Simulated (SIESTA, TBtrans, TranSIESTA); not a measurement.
# Green-function transport: 7 atomic layers of Si(001) between CoSi2(001) leads (relaxed at zero bias, lead layers held), part 4 of 4

A study of how the conductance of 7 atomic layers of Si(001) between CoSi2(001) leads (relaxed at zero bias, lead layers held) changes with the level of theory. The current runs along the third cell vector; the first and last atoms are layers of the leads.

SIESTA 5.4.2, TranSIESTA 5.4.2 and TBtrans 5.4.2; PBE, numerical atomic orbitals (DZP), PseudoDojo norm-conserving files converted to PSML; other levels are named step by step (the session's first sound run).

So far, transmission at the Fermi level: step 5 (transmission at zero bias) 0.104; step 7 (case periodic cell) 0.108. Also open channels of the lead: step 5 1.54.

## Step 9: T(E) at 0 V, case basis SZP, periodic cell

This step: PBE, numerical atomic orbitals (SZP), PseudoDojo norm-conserving files converted to PSML; Hamiltonian of the periodic cell between leads' self-energies (TBtrans 5.4.2).

File TBT.fdf:

```
TS.Voltage 0 eV
TBT.HS DEV.TSHS
%block TBT.k
  14 0 0 0.0
  0 14 0 0.0
  0 0 1 0.0
%endblock TBT.k
%block TBT.Contour.line
  from -0.62 eV to 0.62 eV
  delta 0.04 eV
  method mid-rule
%endblock TBT.Contour.line
TBT.T.Bulk true
TBT.DOS.Gf true
TBT.T.Eig 0
TBT.Elecs.Eta 0.0001 eV
%include DEV.fdf
```

Started as:

```
OMP_NUM_THREADS=1 mpirun -n 4 tbtrans TBT.fdf > szp.tbt0.out
```

Output:

```text
[set-up: chosen lines alone; mixer, timer, moment and ruler lines and repeats of a warning are left out throughout]
                           *  WELCOME TO TBtrans  *
reinit: Reading from file TBT.fdf
reinit: System Label: DEV
tbt: Number of transport k-points = 100
tbt: Electronic temperature (reference)             =  300.0000 K
tbt: No applied bias
tbt:           >> Electrodes <<
tbt: >> Left
tbt:   Chemical shift                               =    0.000000 eV
tbt:   Electronic temperature                       =  300.000000 K
[...]
tbt:   Electronic temperature                       =  300.000000 K
tbt:   Electrode self-energy imaginary Eta          =  0.1000E-03 eV
ts:              >> TBtrans contour <<
 Left principal cell is perfect!
 Right principal cell is perfect!
Region (21): [A]-device
  [ 13 -- 33 ]
  [ 1 -- 12 ]
  [ 13 -- 19 ]
  [ 34 -- 45 ]
  [ 26 -- 33 ]
Region (4): [TRI] device region
tbt: [memory] sum of electrode and sparse: 17.850 MB
tbt: Estimated file size of DEV.TBT.nc: 5.402 MB
[...]
Currents (ensure entire Fermi function window):
Left -> Right, V [V] / I [A]:  0.00000     V /  0.00000     A
Left -> Right, V [V] / P [W]:  0.00000     V /  0.00000     W
```

Wall time 2.1 min (4 MPI ranks of Arm Neoverse V2, shared host); peak memory 0.25 GiB.

One spin. Transmission against energy, zero at the Fermi level:

energy (eV), transmission and a bar from the least value:
```
   -0.600      0.130 #############################
   -0.560      0.132 ##############################
   -0.520      0.124 ###########################
   -0.480      0.124 ###########################
   -0.440      0.131 #############################
   -0.400      0.100 ##################
   -0.360      0.089 ##############
   -0.320      0.083 ############
   -0.280      0.081 ############
   -0.240      0.082 ############
   -0.200      0.082 ############
   -0.160      0.088 ##############
   -0.120      0.091 ###############
   -0.080      0.101 ###################
   -0.040      0.100 ##################
    0.000      0.095 #################
    0.040      0.097 #################
    0.080      0.103 ####################
    0.120      0.075 ##########
    0.160      0.059 ####
    0.200      0.057 ###
    0.240      0.065 ######
    0.280      0.075 ##########
    0.320      0.076 ##########
    0.360      0.096 #################
    0.400      0.086 #############
    0.440      0.066 ######
    0.480      0.052 #
    0.520      0.049 
    0.560      0.049 
    0.600      0.057 ###
```

The conductance is 0.0969 G0, 8.8 % under that of the case PBE, DZP. Per area that is a resistance of 0.0194 Ω µm², or 18.2 fΩ m² once the contact resistance of the lead's 1.511 channels (thermal mean) is taken off.

## Step 10: The junction at zero bias, case functional LDA, periodic cell

This step: LDA, numerical atomic orbitals (DZP), PseudoDojo norm-conserving files converted to PSML; periodic run of the junction (SIESTA 5.4.2).

Changed here: functional LDA, periodic cell. The functional moves the levels of the channel against the Fermi level. The electrode was run again at this level first.

File DEV.fdf:

```
SystemLabel DEV
NumberOfAtoms 45
NumberOfSpecies 2
%block ChemicalSpeciesLabel
  1 27 Co
  2 14 Si
%endblock ChemicalSpeciesLabel
LatticeConstant 1.0 Ang
%block LatticeVectors
  3.818377 0.000000 0.000000
  0.000000 3.818377 0.000000
  0.000000 0.000000 43.599500
%endblock LatticeVectors
AtomicCoordinatesFormat Ang
%block AtomicCoordinatesAndAtomicSpecies
  0.000000 0.000000 0.675000 1
  1.909188 0.000000 2.025000 2
  0.000000 1.909188 2.025000 2
  1.909188 1.909188 3.375000 1
  1.909188 0.000000 4.725000 2
  0.000000 1.909188 4.725000 2
  0.000000 0.000000 6.075000 1
  1.909188 0.000000 7.425000 2
  0.000000 1.909188 7.425000 2
  1.909188 1.909188 8.775000 1
  1.909188 0.000000 10.125000 2
  0.000000 1.909188 10.125000 2
  -0.000000 -0.000000 11.466255 1
  1.909188 -0.000000 12.738417 2
  0.000000 1.909188 12.767582 2
  1.909188 1.909188 14.146469 1
  1.909188 -0.000000 15.276255 2
  -0.000000 1.909188 15.506170 2
  -0.000000 -0.000001 17.033462 2
  1.909188 -0.000000 18.435185 2
  1.909188 1.909188 19.781462 2
  -0.000000 1.909188 21.123594 2
  -0.000000 -0.000001 22.466181 2
  1.909188 -0.000000 23.813214 2
  1.909188 1.909188 25.216988 2
  1.909188 0.000000 26.980542 2
  -0.000000 1.909189 26.745531 2
  -0.000000 -0.000000 28.109145 1
  1.909188 0.000000 29.526399 2
  -0.000000 1.909189 29.495550 2
  1.909189 1.909189 30.804067 1
  1.909188 -0.000000 32.172316 2
  -0.000000 1.909188 32.154388 2
  0.000000 0.000000 33.474500 1
  1.909188 0.000000 34.824500 2
  0.000000 1.909188 34.824500 2
  1.909188 1.909188 36.174500 1
  1.909188 0.000000 37.524500 2
  0.000000 1.909188 37.524500 2
  0.000000 0.000000 38.874500 1
  1.909188 0.000000 40.224500 2
  0.000000 1.909188 40.224500 2
  1.909188 1.909188 41.574500 1
  1.909188 0.000000 42.924500 2
  0.000000 1.909188 42.924500 2
%endblock AtomicCoordinatesAndAtomicSpecies
XC.Functional LDA
XC.Authors PW92
PAO.BasisSize DZP
PAO.EnergyShift 0.01 Ry
PAO.SplitNorm 0.15
Mesh.Cutoff 300 Ry
ElectronicTemperature 300 K
Spin non-polarized
MaxSCFIterations 200
SCF.MustConverge true
SCF.DM.Tolerance 0.0001
SCF.H.Tolerance 0.001 eV
SCF.Mixer.Method Pulay
SCF.Mixer.Weight 0.05
SCF.Mixer.History 10
WriteMullikenPop 1
%block kgrid.MonkhorstPack
  8 0 0 0.0
  0 8 0 0.0
  0 0 2 0.0
%endblock kgrid.MonkhorstPack
%block TS.Elecs
  Left
  Right
%endblock TS.Elecs
%block TS.Elec.Left
  HS ELEC.TSHS
  DM-init bulk
  chemical-potential Left
  semi-inf-direction -A3
  electrode-position 1
  bulk true
  Eta 0.0001 eV
  Out-of-core true
  tbt.Out-of-core false
%endblock TS.Elec.Left
%block TS.Elec.Right
  HS ELEC.TSHS
  DM-init bulk
  chemical-potential Right
  semi-inf-direction +A3
  electrode-position end -1
  bulk true
  Eta 0.0001 eV
  Out-of-core true
  tbt.Out-of-core false
%endblock TS.Elec.Right
%block TS.ChemPots
  Left
  Right
%endblock TS.ChemPots
%block TS.ChemPot.Left
  mu V/2
  contour.eq
    begin
      C-Left
      T-Left
    end
%endblock TS.ChemPot.Left
%block TS.Contour.C-Left
  part circle
  from -120.0 eV + V/2 to -10 kT + V/2
  points 40
  method g-legendre
%endblock TS.Contour.C-Left
%block TS.Contour.T-Left
  part tail
  from prev to inf
  points 10
  method g-fermi
%endblock TS.Contour.T-Left
%block TS.ChemPot.Right
  mu -V/2
  contour.eq
    begin
      C-Right
      T-Right
    end
%endblock TS.ChemPot.Right
%block TS.Contour.C-Right
  part circle
  from -120.0 eV - V/2 to -10 kT - V/2
  points 40
  method g-legendre
%endblock TS.Contour.C-Right
%block TS.Contour.T-Right
  part tail
  from prev to inf
  points 10
  method g-fermi
%endblock TS.Contour.T-Right
TS.Elecs.Neglect.Principal true
TS.Contours.Eq.Pole 2.5 eV
%block TS.Contours.nEq
  neq
%endblock TS.Contours.nEq
%block TS.Contour.nEq.neq
  part line
  from -|V|/2 - 5 kT to |V|/2 + 5 kT
  delta 0.02 eV
  method mid-rule
%endblock TS.Contour.nEq.neq
Diag.ParallelOverK true
SaveElectrostaticPotential true
DM.UseSaveDM true
SolutionMethod diagon
TS.HS.Save true
```

Started as:

```
OMP_NUM_THREADS=1 mpirun -n 4 siesta DEV.fdf > lda.scf0.out
```

Output:

```text
[...]
initatomlists: Number of atoms, orbitals, and projectors:     45   657   810
siesta: k-grid: Number of k-points = 77
Attempting to read DM from file... Failed...
InitMesh: MESH = 40 x 40 x 480 = 768000
[...]
iscf     Eharris(eV)        E_KS(eV)     FreeEng(eV)     dDmax    Ef(eV) dHmax(eV)
[...]
scf:   26   -53735.402472   -53735.402475   -53735.437436  0.000049 -4.820753  0.002719
   scf:   27   -53735.402464   -53735.402470   -53735.437438  0.000079 -4.820703  0.001168
   scf:   28   -53735.402469   -53735.402469   -53735.437439  0.000023 -4.820702  0.001040
   scf:   29   -53735.402468   -53735.402468   -53735.437440  0.000062 -4.820718  0.000949
[...]
SCF Convergence by DM+H criterion
max |DM_out - DM_in|         :     0.0000624782
max |H_out - H_in|      (eV) :     0.0009490173
SCF cycle converged after 29 iterations
siesta:         Total =  -53735.402468
siesta:         Fermi =      -4.820718
Job completed
```

Elapsed: 12 min, on 4 MPI ranks; peak memory 1.8 GiB.

Counted from each run's Fermi level, the end layer's on-site energies lie 0.018 eV from those of the bulk electrode, a small step on average. The largest force on an atom between the electrode layers is 0.44 eV/Å.

## Step 11: T(E) at 0 V, case functional LDA, periodic cell

This step: LDA, numerical atomic orbitals (DZP), PseudoDojo norm-conserving files converted to PSML; Hamiltonian of the periodic cell between leads' self-energies (TBtrans 5.4.2).

TBT.fdf is that of step 9.

Started as:

```
OMP_NUM_THREADS=1 mpirun -n 4 tbtrans TBT.fdf > lda.tbt0.out
```

Output:

```text
[set-up: chosen lines alone; mixer, timer, moment and ruler lines and repeats of a warning are left out throughout]
                           *  WELCOME TO TBtrans  *
reinit: Reading from file TBT.fdf
reinit: System Label: DEV
tbt: Number of transport k-points = 100
tbt: Electronic temperature (reference)             =  300.0000 K
tbt: No applied bias
tbt:           >> Electrodes <<
tbt: >> Left
tbt:   Chemical shift                               =    0.000000 eV
tbt:   Electronic temperature                       =  300.000000 K
[...]
tbt:   Electronic temperature                       =  300.000000 K
tbt:   Electrode self-energy imaginary Eta          =  0.1000E-03 eV
ts:              >> TBtrans contour <<
 Left principal cell is perfect!
 Right principal cell is perfect!
Region (21): [A]-device
  [ 13 -- 33 ]
  [ 1 -- 12 ]
  [ 13 -- 19 ]
  [ 34 -- 45 ]
  [ 26 -- 33 ]
Region (4): [TRI] device region
tbt: [memory] sum of electrode and sparse: 27.094 MB
tbt: Estimated file size of DEV.TBT.nc: 7.816 MB
[...]
Currents (ensure entire Fermi function window):
Left -> Right, V [V] / I [A]:  0.00000     V /  0.00000     A
Left -> Right, V [V] / P [W]:  0.00000     V /  0.00000     W
```

Run time: 5.9 min. Hardware: 4 MPI ranks; peak memory 0.3 GiB.

One spin. Transmission against energy, zero at the Fermi level:

| energy (eV) | transmission |
| --- | --- |
| -0.600 | 0.161 |
| -0.560 | 0.167 |
| -0.480 | 0.156 |
| -0.440 | 0.145 |
| -0.360 | 0.109 |
| -0.320 | 0.103 |
| -0.240 | 0.101 |
| -0.200 | 0.100 |
| -0.160 | 0.0997 |
| -0.080 | 0.119 |
| -0.040 | 0.118 |
| 0.000 | 0.116 |
| 0.040 | 0.120 |
| 0.080 | 0.109 |
| 0.160 | 0.0666 |
| 0.200 | 0.0646 |
| 0.240 | 0.0644 |
| 0.280 | 0.0980 |
| 0.320 | 0.0768 |
| 0.360 | 0.0988 |
| 0.440 | 0.0703 |
| 0.480 | 0.0703 |
| 0.560 | 0.0548 |
| 0.600 | 0.0479 |

The conductance is 0.116 G0, 8.9 % over that of the case PBE, DZP. Per area that is a resistance of 0.0163 Ω µm², or 15.0 fΩ m² once the contact resistance of the lead's 1.551 channels (thermal mean) is taken off.

## Step 12: The junction at zero bias

This step: PBE, numerical atomic orbitals (DZP), PseudoDojo norm-conserving files converted to PSML; periodic run of the junction (SIESTA 5.4.2).

 The transverse mesh named in this case acts in the transmission step alone.

DEV.fdf: that of step 10 with these lines changed.

```diff
@@ -61,4 +61,4 @@
 %endblock AtomicCoordinatesAndAtomicSpecies
-XC.Functional LDA
-XC.Authors PW92
+XC.Functional GGA
+XC.Authors PBE
 PAO.BasisSize DZP
```

Started as:

```
OMP_NUM_THREADS=1 mpirun -n 4 siesta DEV.fdf > dense.scf0.out
```

Output:

```text
[...]
initatomlists: Number of atoms, orbitals, and projectors:     45   657   810
siesta: k-grid: Number of k-points = 77
Attempting to read DM from file... Failed...
InitMesh: MESH = 40 x 40 x 480 = 768000
[...]
iscf     Eharris(eV)        E_KS(eV)     FreeEng(eV)     dDmax    Ef(eV) dHmax(eV)
[...]
scf:   27   -53768.983779   -53768.983780   -53769.018246  0.000113 -4.576028  0.001588
   scf:   28   -53768.983778   -53768.983779   -53769.018247  0.000017 -4.576001  0.001415
   scf:   29   -53768.983778   -53768.983778   -53769.018247  0.000015 -4.575987  0.001195
   scf:   30   -53768.983771   -53768.983775   -53769.018248  0.000086 -4.575933  0.000893
[...]
SCF Convergence by DM+H criterion
max |DM_out - DM_in|         :     0.0000860535
max |H_out - H_in|      (eV) :     0.0008931384
SCF cycle converged after 30 iterations
siesta:         Total =  -53768.983775
siesta:         Fermi =      -4.575933
Job completed
```

Wall time 12 min (4 MPI ranks); peak memory 1.8 GiB.

Counted from each run's Fermi level, the end layer's on-site energies lie 0.019 eV from those of the bulk electrode, a small step on average.

## Step 13: Transmission at zero bias

This step: PBE, numerical atomic orbitals (DZP), PseudoDojo norm-conserving files converted to PSML; Hamiltonian of the periodic cell between leads' self-energies (TBtrans 5.4.2).

TBT.fdf: that of step 11 with these lines changed.

```diff
@@ -3,4 +3,4 @@
 %block TBT.k
-  14 0 0 0.0
-  0 14 0 0.0
+  28 0 0 0.0
+  0 28 0 0.0
   0 0 1 0.0
```

Started as:

```
OMP_NUM_THREADS=1 mpirun -n 4 tbtrans TBT.fdf > dense.tbt0.out
```

Output:

```text
[set-up: chosen lines alone; mixer, timer, moment and ruler lines and repeats of a warning are left out throughout]
                           *  WELCOME TO TBtrans  *
reinit: Reading from file TBT.fdf
reinit: System Label: DEV
tbt: Number of transport k-points = 394
tbt: Electronic temperature (reference)             =  300.0000 K
tbt: No applied bias
tbt:           >> Electrodes <<
tbt: >> Left
tbt:   Chemical shift                               =    0.000000 eV
tbt:   Electronic temperature                       =  300.000000 K
[...]
tbt:   Electronic temperature                       =  300.000000 K
tbt:   Electrode self-energy imaginary Eta          =  0.1000E-03 eV
ts:              >> TBtrans contour <<
 Left principal cell is perfect!
 Right principal cell is perfect!
Region (21): [A]-device
  [ 13 -- 33 ]
  [ 1 -- 12 ]
  [ 13 -- 19 ]
  [ 34 -- 45 ]
  [ 26 -- 33 ]
Region (4): [TRI] device region
tbt: [memory] sum of electrode and sparse: 27.146 MB
tbt: Estimated file size of DEV.TBT.nc: 30.771 MB
[...]
Currents (ensure entire Fermi function window):
Left -> Right, V [V] / I [A]:  0.00000     V /  0.00000     A
Left -> Right, V [V] / P [W]:  0.00000     V /  0.00000     W
```

It took 24 min on 4 MPI ranks; peak memory 0.31 GiB.

One spin. The transmission by energy, zero at the Fermi level:

energy (eV), transmission and a bar from the least value:
```
   -0.600      0.148 ##############################
   -0.560      0.146 #############################
   -0.520      0.133 ##########################
   -0.480      0.131 #########################
   -0.440      0.121 ######################
   -0.400      0.112 ####################
   -0.360      0.115 #####################
   -0.320      0.115 #####################
   -0.280      0.108 ###################
   -0.240      0.105 ##################
   -0.200      0.100 ################
   -0.160      0.095 ###############
   -0.120      0.099 ################
   -0.080      0.101 ################
   -0.040      0.100 ################
    0.000      0.097 ###############
    0.040      0.096 ###############
    0.080      0.101 ################
    0.120      0.084 ###########
    0.160      0.077 ##########
    0.200      0.076 #########
    0.240      0.084 ###########
    0.280      0.089 #############
    0.320      0.073 ########
    0.360      0.068 #######
    0.400      0.068 #######
    0.440      0.056 ####
    0.480      0.052 ##
    0.520      0.053 ###
    0.560      0.047 #
    0.600      0.044
```

The conductance is 0.0976 G0, 8.1 % under that of the case PBE, DZP. Per area that is a resistance of 0.0193 Ω µm², or 18.0 fΩ m² once the contact resistance of the lead's 1.488 channels (thermal mean) is taken off.

## Step 14: The ladder of levels

This step: transmission of one junction over levels of basis, functional and code, with cost (SIESTA post-processed).

The levels are set side by side. They share one geometry, unless a row names other leads, so they differ by the settings that each row names.

Times from shared hosts. Ladder, by row:

```csv
level,program,"T at E_F, sum over listed spins",conductance (G0),r.m.s. of T(E) from the first row,"core-minutes, all zero-bias steps"
"PBE, DZP",TBtrans,0.1041,0.1063,0,142.9
periodic cell,TBtrans,0.1084,0.1089,0.003674,83.67
"basis SZP, periodic cell",TBtrans,0.0949,0.09686,0.01408,28.44
"functional LDA, periodic cell",TBtrans,0.1161,0.1157,0.006914,74.64
"periodic cell, transverse k mesh 28×28",TBtrans,0.097,0.09761,0.01346,147.5
```

1e-10 stands for smaller values and for energies where a level's lead has no channel. Transmission against energy, zero at the Fermi level:

```csv
energy (eV),"PBE, DZP",periodic cell,"basis SZP, periodic cell","functional LDA, periodic cell","periodic cell, transverse k mesh …"
-0.600,0.150,0.145,0.130,0.161,0.148
-0.560,0.157,0.158,0.132,0.167,0.146
-0.520,0.147,0.146,0.124,0.156,0.133
-0.480,0.153,0.147,0.124,0.156,0.131
-0.440,0.143,0.142,0.131,0.145,0.121
-0.360,0.104,0.101,0.0886,0.109,0.115
-0.280,0.0956,0.0949,0.0813,0.101,0.108
-0.240,0.0978,0.0948,0.0821,0.101,0.105
-0.200,0.0984,0.0937,0.0819,0.100,0.100
-0.120,0.102,0.101,0.0907,0.106,0.0989
-0.080,0.112,0.114,0.101,0.119,0.101
-0.040,0.107,0.110,0.100,0.118,0.0995
0.000,0.104,0.108,0.0949,0.116,0.0970
0.040,0.109,0.111,0.0966,0.120,0.0961
0.120,0.0753,0.0736,0.0752,0.0757,0.0836
0.200,0.0631,0.0620,0.0567,0.0646,0.0757
0.240,0.0640,0.0627,0.0654,0.0644,0.0836
0.280,0.0884,0.0969,0.0754,0.0980,0.0893
0.360,0.0868,0.0923,0.0962,0.0988,0.0683
0.400,0.0991,0.0971,0.0857,0.0925,0.0678
0.440,0.0765,0.0716,0.0658,0.0703,0.0561
0.480,0.0599,0.0560,0.0520,0.0703,0.0521
0.520,0.0735,0.0640,0.0487,0.0641,0.0533
0.600,0.0464,0.0474,0.0571,0.0479,0.0437
```

## Step 15: Outcome

* conductance, PBE, DZP: 0.106 G₀
* conductance, periodic cell: 0.109 G₀
* conductance, basis SZP, periodic cell: 0.0969 G₀
* conductance, functional LDA, periodic cell: 0.116 G₀
* conductance, periodic cell, transverse k mesh 28×28: 0.0976 G₀
* largest force component left on a free atom in the relaxation shown, at its settings: 0.0746 eV/Å

The conductance is 0.106 G0 by PBE, DZP and spans 0.0969 (basis SZP, periodic cell) to 0.116 G0 (functional LDA, periodic cell) over the 5 levels of the ladder counted here; side tests aren't counted. So the choice matters moderately. In the case PBE, DZP the junction passes 6.9 % of what the lead's channels allow. Among rungs that give a conductance the cost spans 28 to 148 core-minutes on shared hosts, where costs within about 30 % count as alike and the number of cycles enters too; among the ladder's rungs the cheapest within 10 % of the conductance by PBE, DZP is basis SZP, periodic cell, a match at the Fermi level that need not hold over the whole curve. T(E) is not on one transverse mesh throughout (14×14 and 28×28), so differences between cases hold the meshes' errors too. TranSIESTA warns that the electrodes have fewer than the 20 k-points along the current that it recommends. The first level has open boundaries; rungs on a periodic cell are best compared with each other, since against an open run the change of boundary enters too. The barrier is strained to the lead's lattice, with one termination and registry; semilocal functionals give it too small a gap. Of the session's 17 records, 4 are not shown: repeated electrode runs and relaxations, cycles of the same form as earlier ones, some side tests of settings, or summaries that rest on unsound runs.

[Logs are printed without paths, hosts, clocks, repeated set-up lines and the standing remarks that a program may print on its own settings, such as how far it seeks lower states.]

[Hosts, paths, dates, database ids (printed as entryN), source tags and the programs' standing remarks are cut or masked in the printed files.]

[The hand estimate by Mott's formula is printed only where it lies within 25 % of the full integral.]
